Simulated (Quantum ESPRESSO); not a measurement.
**AlN (001), rock salt: the electronic dielectric constant against in-plane strain**

How does ε∞, from linear response (ph.x, fixed occupations, ions clamped), follow the in-plane strain? The symmetry of the cell is held, so distortions that would lower it, which this phase may prefer, aren't tested.

Calculated with Quantum ESPRESSO 7.5, PBEsol, GBRV 1.5 ultrasoft potentials, cutoff 680 eV, Fermi–Dirac smearing 0.02 eV, k-mesh 10×10×7, no spin polarisation, no spin-orbit coupling.

| in-plane strain (%) | V (Å³/atom) | ε_xx | ε_yy | ε_zz | mean | gap (eV) |
| --- | --- | --- | --- | --- | --- | --- |
| −3 | 7.993 | 4.993 | 4.993 | 5.265 | 5.084 | 4.426 |
| −1 | 8.191 | 5.124 | 5.124 | 5.210 | 5.153 | 4.431 |
| 0 | 8.294 | 5.194 | 5.194 | 5.191 | 5.193 | 4.449 |
| 1 | 8.400 | 5.266 | 5.266 | 5.176 | 5.236 | 4.189 |
| 2 | 8.509 | 5.342 | 5.342 | 5.168 | 5.284 | 3.950 |
| 3 | 8.620 | 5.419 | 5.419 | 5.164 | 5.334 | 3.729 |

**Question.** Give the mean ε∞ and the long-wavelength refractive index at x = -2, a row left out above (x is the first column).

Least squares with ε = e0 + e1 x + e2 x² gives e0 = 5.1929, e1 = 0.0417 and e2 = 0.001798. At x = -2 this is 5.117, so n = √ε = 2.262 as an average over directions. The run itself gives 5.116, so the estimate misses by 0.001, a rounding's worth.

Along the table the mean ε∞ doesn't follow the smallest gap simply. Semilocal functionals tend to give ε∞ too large, the k-mesh wasn't converged for it (a zone-centred mesh of this size overestimates it where the gap is small), and polar lattice vibrations add to the static constant, which isn't calculated here.

Measured cost of this study's runs, whether or not they are used above (Quantum ESPRESSO's pw.x, PBEsol, AlN, cutoff 680.3 eV), all on 4 MPI ranks of Arm Neoverse V2, shared host:

| run | atoms | k-mesh | runs | wall time |
| --- | --- | --- | --- | --- |
| cell relaxation | 2 | 12×12×12 | 1 | 3.8 s |
| cell relaxation, bands at fixed density and linear response | 4 | 10×10×7 | 7 | 36 to 43 s each |
